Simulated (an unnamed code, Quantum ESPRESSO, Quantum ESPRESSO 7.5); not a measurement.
# Complex bands of CsI, caesium chloride type, lattice constant set to 4.613 Å

Wanted: the complex band structure of CsI, caesium chloride type, lattice constant set to 4.613 Å, as for a tunnel barrier.

Main program and level: Quantum ESPRESSO 7.5; plane-wave DFT, PBEsol, GBRV ultrasoft pseudopotentials (cross-check by the unnamed code with PAW datasets).

The structure was built from a prototype and need not be the compound's stable phase.

## (1) Set-up

It takes space group Pm-3m (No. 221, cubic). The conventional cell has a = 4.613 Å, b = 4.613 Å, c = 4.613 Å, α = 90.00°, β = 90.00°, γ = 90.00°. Nearest to Cs lie 8 I at 3.99 Å. Nearest to I lie 8 Cs at 3.99 Å. Farther neighbours and most contacts between anions are not listed.

Structure file:

```cif
data_structure
_symmetry_space_group_name_H-M 'P 1'
_symmetry_Int_Tables_number 1
_cell_length_a 4.6130
_cell_length_b 4.6130
_cell_length_c 4.6130
_cell_angle_alpha 90.000
_cell_angle_beta 90.000
_cell_angle_gamma 90.000
_cell_volume 98.16
loop_
_atom_site_label
_atom_site_type_symbol
_atom_site_fract_x
_atom_site_fract_y
_atom_site_fract_z
_atom_site_occupancy
Cs1 Cs 0.00000 0.00000 0.00000 1
I2 I 0.50000 0.50000 0.50000 1
```

## (2) Self-consistent run

pwcond needs a cell whose third axis lies along the current and stands perpendicular to the other two.

File scf.in:

```
&control
  prefix = 'scf'
  outdir = './out'
  pseudo_dir = './pseudo'
  calculation = 'scf'
  tprnfor = .true.
/
&system
  ibrav = 0
  nat = 2
  ntyp = 2
  ecutwfc = 40
  ecutrho = 200
  occupations = 'fixed'
  nbnd = 12
/
&electrons
  conv_thr = 1e-09
  mixing_beta = 0.6
  electron_maxstep = 120
/
ATOMIC_SPECIES
  Cs  132.9055  cs_pbesol_v1.uspp.F.UPF
  I   126.9045  i_pbesol_v1.uspp.F.UPF
CELL_PARAMETERS angstrom
  4.61300000000000 0.00000000000000 0.00000000000000
  0.00000000000000 4.61300000000000 0.00000000000000
  0.00000000000000 0.00000000000000 4.61300000000000
ATOMIC_POSITIONS crystal
  Cs  0.000000000000 0.000000000000 0.000000000000
  I   0.500000000000 0.500000000000 0.500000000000
K_POINTS automatic
  6 6 6 0 0 0
```

The run is started by

```console
$ OMP_NUM_THREADS=1 mpirun -n 2 pw.x -nk 2 -in scf.in > scf.out
```

Log:

```text
Program PWSCF v.7.5 starts
[citation notice left out]

     Parallel version (MPI & OpenMP), running on       2 processor cores
     Number of MPI processes:                 2
     Threads/MPI process:                     1

     MPI processes distributed on     1 nodes
[...]
Current dimensions of program PWSCF are:
     Max number of different atomic species (ntypx) = 10
     Max number of k-points (npk) =  40000
     Max angular momentum in pseudopotentials (lmaxx) =  4
     Message from routine setup:
     using ibrav=0 with symmetry is DISCOURAGED, use correct ibrav instead

     K-points division:     npool     =       2
     Subspace diagonalization in iterative solution of the eigenvalue problem:
     a serial algorithm will be used

     G-vector sticks info
     --------------------
     sticks:   dense  smooth     PW     G-vecs:    dense   smooth      PW
     Sum        1201     973    293                31463    22647    3743

     Using Slab Decomposition

     bravais-lattice index     =            0
     lattice parameter (alat)  =       8.7173  a.u.
     unit-cell volume          =     662.4406 (a.u.)^3
     number of atoms/cell      =            2
     number of atomic types    =            2
     number of electrons       =        16.00
     number of Kohn-Sham states=           12
     kinetic-energy cutoff     =      40.0000  Ry
     charge density cutoff     =     200.0000  Ry
     scf convergence threshold =      1.0E-09
     mixing beta               =       0.6000
     number of iterations used =            8  plain     mixing
     Exchange-correlation= SLA  PW   PSX  PSC
                           (   1   4  10   8   0   0   0)

     celldm(1)=   8.717307  celldm(2)=   0.000000  celldm(3)=   0.000000
     celldm(4)=   0.000000  celldm(5)=   0.000000  celldm(6)=   0.000000

     crystal axes: (cart. coord. in units of alat)
               a(1) = (   1.000000   0.000000   0.000000 )
               a(2) = (   0.000000   1.000000   0.000000 )
               a(3) = (   0.000000   0.000000   1.000000 )

     reciprocal axes: (cart. coord. in units 2 pi/alat)
               b(1) = (  1.000000  0.000000  0.000000 )
               b(2) = (  0.000000  1.000000  0.000000 )
               b(3) = (  0.000000  0.000000  1.000000 )

     PseudoPot. # 1 for Cs read from file:
     ./pseudo/cs_pbesol_v1.uspp.F.UPF
     Pseudo is Ultrasoft + core correction, Zval =  9.0
     Generated by new atomic code, or converted to UPF format
     Using radial grid of  905 points,  6 beta functions with:
                l(1) =   0
                l(2) =   0
                l(3) =   1
                l(4) =   1
                l(5) =   2
                l(6) =   2
     Q(r) pseudized with  6 coefficients,  rinner =    1.500   1.500   1.500
                                                       1.500   1.500

     PseudoPot. # 2 for I  read from file:
     ./pseudo/i_pbesol_v1.uspp.F.UPF
     Pseudo is Ultrasoft + core correction, Zval =  7.0
     Generated by new atomic code, or converted to UPF format
     Using radial grid of  893 points,  6 beta functions with:
                l(1) =   0
                l(2) =   0
                l(3) =   1
                l(4) =   1
                l(5) =   2
                l(6) =   2
     Q(r) pseudized with  8 coefficients,  rinner =    1.500   1.500   1.500
                                                       1.500   1.500

     atomic species   valence    mass     pseudopotential
     Cs                9.00   132.90550     Cs( 1.00)
     I                 7.00   126.90450     I ( 1.00)

     48 Sym. Ops., with inversion, found

   Cartesian axes

     site n.     atom                  positions (alat units)
         1        Cs     tau(   1) = (   0.0000000   0.0000000   0.0000000  )
         2        I      tau(   2) = (   0.5000000   0.5000000   0.5000000  )

     number of k points=    20
                       cart. coord. in units 2pi/alat
        k(    1) = (   0.0000000   0.0000000   0.0000000), wk =   0.0092593
        k(    2) = (   0.0000000   0.0000000   0.1666667), wk =   0.0555556
        k(    3) = (   0.0000000   0.0000000   0.3333333), wk =   0.0555556
        k(    4) = (   0.0000000   0.0000000  -0.5000000), wk =   0.0277778
        k(    5) = (   0.0000000   0.1666667   0.1666667), wk =   0.1111111
        k(    6) = (   0.0000000   0.1666667   0.3333333), wk =   0.2222222
        k(    7) = (   0.0000000   0.1666667  -0.5000000), wk =   0.1111111
        k(    8) = (   0.0000000   0.3333333   0.3333333), wk =   0.1111111
        k(    9) = (   0.0000000   0.3333333  -0.5000000), wk =   0.1111111
        k(   10) = (   0.0000000  -0.5000000  -0.5000000), wk =   0.0277778
[...]
k(   20) = (  -0.5000000  -0.5000000  -0.5000000), wk =   0.0092593

     Dense  grid:    31463 G-vectors     FFT dimensions: (  40,  40,  40)

     Smooth grid:    22647 G-vectors     FFT dimensions: (  36,  36,  36)

     Estimated max dynamical RAM per process >      73.03 MB

     Estimated total dynamical RAM >     138.37 MB

     Check: negative core charge=   -0.000003

     Initial potential from superposition of free atoms

     starting charge      15.9622, renormalised to      16.0000
     Starting wfcs are   17 randomized atomic wfcs

     total cpu time spent up to now is        1.3 secs

     per-process dynamical memory:    29.1 Mb

     Self-consistent Calculation

     iteration #  1     ecut=    40.00 Ry     beta= 0.60
     Davidson diagonalization with overlap
     ethr =  1.00E-02,  avg # of iterations =  3.9

     Threshold (ethr) on eigenvalues was too large:
     Diagonalizing with lowered threshold

     Davidson diagonalization with overlap
     ethr =  1.75E-04,  avg # of iterations =  3.1

     total cpu time spent up to now is        3.3 secs

     total energy              =    -128.24117863 Ry
     estimated scf accuracy    <       0.02676234 Ry

     iteration #  2     ecut=    40.00 Ry     beta= 0.60
[...]
total energy              =    -128.24822008 Ry
     estimated scf accuracy    <       0.00234595 Ry

     iteration #  3     ecut=    40.00 Ry     beta= 0.60
[...]
total energy              =    -128.24862238 Ry
     estimated scf accuracy    <       0.00022299 Ry

     iteration #  4     ecut=    40.00 Ry     beta= 0.60
[...]
c_bands:  1 eigenvalues not converged
[...]
total energy              =    -128.24865116 Ry
     estimated scf accuracy    <       0.00000788 Ry

     iteration #  5     ecut=    40.00 Ry     beta= 0.60
[...]
total energy              =    -128.24865522 Ry
     estimated scf accuracy    <       0.00000021 Ry

     iteration #  6     ecut=    40.00 Ry     beta= 0.60
[...]
total energy              =    -128.24865553 Ry
     estimated scf accuracy    <          8.3E-09 Ry

     iteration #  7     ecut=    40.00 Ry     beta= 0.60
[...]
End of self-consistent calculation

          k = 0.0000 0.0000 0.0000 (  2801 PWs)   bands (ev):

   -17.6273  -7.8844  -4.3080  -4.3080  -4.3080   2.6738   2.6738   2.6738
     6.3879   6.9127   6.9127  10.4676

          k = 0.0000 0.0000 0.1667 (  2849 PWs)   bands (ev):

   -17.6219  -7.8848  -4.3484  -4.2937  -4.2937   2.2151   2.6417   2.6417
     6.9663   7.0744   7.4858  10.3675

          k = 0.0000 0.0000 0.3333 (  2826 PWs)   bands (ev):

   -17.6110  -7.8875  -4.4188  -4.2646  -4.2646   1.5295   2.5752   2.5752
     7.5221   8.1248   8.7194  10.3720

          k = 0.0000 0.0000-0.5000 (  2826 PWs)   bands (ev):

   -17.6055  -7.8899  -4.4488  -4.2498  -4.2498   1.2477   2.5409   2.5409
     7.9148   8.9879   9.2831   9.4132

          k = 0.0000 0.1667 0.1667 (  2819 PWs)   bands (ev):

   -17.6166  -7.8756  -4.3958  -4.3025  -4.2806   2.1035   2.4199   2.6312
     7.3174   7.4348   7.7976  10.1726

          k = 0.0000 0.1667 0.3333 (  2822 PWs)   bands (ev):

   -17.6060  -7.8588  -4.4693  -4.3334  -4.2541   1.6342   2.3591   2.6071
     7.7377   8.0301   8.8621  10.0948

[...]
highest occupied, lowest unoccupied level (ev):     2.7654    6.3879

!    total energy              =    -128.24865553 Ry
     estimated scf accuracy    <          6.1E-11 Ry

     The total energy is the sum of the following terms:
     one-electron contribution =      -4.73445320 Ry
     hartree contribution      =       8.37419931 Ry
     xc contribution           =     -77.98498564 Ry
     ewald contribution        =     -53.90341600 Ry

     convergence has been achieved in   7 iterations

     Forces acting on atoms (cartesian axes, Ry/au):

     atom    1 type  1   force =     0.00000000    0.00000000    0.00000000
     atom    2 type  2   force =     0.00000000    0.00000000    0.00000000

     Total force =     0.000000     Total SCF correction =     0.000000

[...]
=------------------------------------------------------------------------------=
   JOB DONE.
=------------------------------------------------------------------------------=
```

It took 12 s on 2 MPI ranks of Arm Neoverse N1, shared host; peak memory 0.21 GiB; 23 s of CPU time.

Read from the output:

```
free energy                          : -1744.9119 eV
valence top, on the run's zero       : 2.765 eV
conduction bottom, on the run's zero : 6.388 eV
gap by band count                    : 3.623 eV
```

The run needed 7 iterations to bring the estimated error under 1e-09 Ry.

(Part 1 of 3 ends here.)

[Logs are printed without paths, hosts, clocks, repeated set-up lines and the standing remarks that a program may print on its own settings, such as how far it seeks lower states.]

[Hosts, paths, dates, database ids (printed as entryN), source tags and the programs' standing remarks are cut or masked in the printed files.]

[Maps of the electrostatic potential energy from the unnamed code leave out the sawtooth potential of an applied field or a dipole correction, so their vacuum need not be flat; planar profiles and work functions include it.]
